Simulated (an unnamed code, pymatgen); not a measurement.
**What does YAl2Pd look like in a diffractometer?**

Space group Cmmm (no. 65), a = 4.3305 Å, b = 18.4912 Å, c = 4.0206 Å.

```csv
site,atom,x,y,z
4i,Pd,1/2,0.4207,0
4j,Y,1/2,0.1442,1/2
2b,Al,1/2,0,0
2d,Al,0,0,1/2
4i,Al,1/2,0.2873,0
```

The structure is made up (other elements in a known structure type) and was relaxed with DFT (PBE) in that symmetry; it need not be stable.

Q: Which lines appear with neutrons of λ = 1.225 Å between 10° and 45°, and how strong are they (lines of intensity 0.1 or more; isotropic B of 1 Å² (Pd), 1.03 Å² (Y) and 1.4 Å² (Al))?

```tsv
2θ (°)	d (Å)	I	hkl
15.228	4.6228	7.6	040
16.705	4.2164	1.3	110
17.525	4.0206	1.0	001
19.125	3.6871	2.7	021
19.908	3.5434	17.0	130
22.927	3.0819	1.1	060
23.296	3.0337	18.4	041
24.303	2.9098	43.7	111
26.642	2.6584	100.0	131
29.004	2.4460	37.4	061
30.733	2.3114	1.0	080
30.827	2.3045	20.1	151
31.519	2.2551	65.9	170
32.864	2.1653	45.3	200
33.779	2.1082	0.6	220
35.478	2.0103	38.6	002
35.596	2.0039	16.1	081
36.288	1.9669	7.3	171
36.335	1.9644	0.5	022
36.404	1.9608	2.7	240
37.482	1.9064	0.4	201
38.301	1.8671	1.4	221
38.533	1.8563	2.3	190
38.810	1.8435	2.4	042
39.454	1.8146	0.4	112
40.451	1.7717	0.6	260
40.673	1.7624	11.4	241
41.011	1.7485	7.8	132
42.623	1.6853	4.3	191
42.664	1.6838	0.5	062
42.765	1.6800	15.6	0 10 1
44.394	1.6213	30.8	261
```

The strongest lines are 131 at 26.64°, 170 at 31.52° and 200 at 32.86°. Calculated with pymatgen: kinematic powder neutron diffraction, constant wavelength, bound coherent scattering lengths of natural elements, Lorentz factor 1/(sin² θ cos θ), nuclear scattering alone.

Intensity goes as |F|² × multiplicity × Lorentz factor, with F = Σ b exp(−B s²) × Σ exp 2πi(hx + ky + lz) over the elements, s = sin θ/λ (b in fm):

| hkl | s (Å⁻¹) | Pd: b·T × phase sum | Y: b·T × phase sum | Al: b·T × phase sum | abs F | m | L | I |
| --- | --- | --- | --- | --- | --- | --- | --- | --- |
| 131 | 0.188 | 5.70 × (0.30) | 7.47 × (-3.65) | 3.28 × (-6.59) | 47.1 | 8 | 19.4 | 100.0 |
| 060 | 0.162 | 5.76 × (-3.95) | 7.54 × (2.65) | 3.32 × (3.35) | 8.4 | 2 | 25.8 | 1.1 |
| 111 | 0.172 | 5.74 × (3.51) | 7.52 × (2.47) | 3.31 × (-3.07) | 28.5 | 8 | 23.1 | 43.7 |

For 131, |F| is 60 % of what all atoms in phase would give; for 060 it is 10 %.

Wall times of the underlying runs (YAl2Pd), all on 4 threads of Intel Xeon Platinum 8581C at 2.30GHz (Emerald Rapids), shared host:

| program | run | level | atoms | k-mesh | cutoff | wall time |
| --- | --- | --- | --- | --- | --- | --- |
| pymatgen | neutron powder pattern | – | – | – | – | 0.89 s |
| unnamed code | cell relaxation | PBE | 8 | 7×7×7 | 420 eV | 25 s |

[Logs are printed without paths, hosts, clocks, repeated set-up lines and the standing remarks that a program may print on its own settings, such as how far it seeks lower states.]

[A formula made up here can match a known compound.]
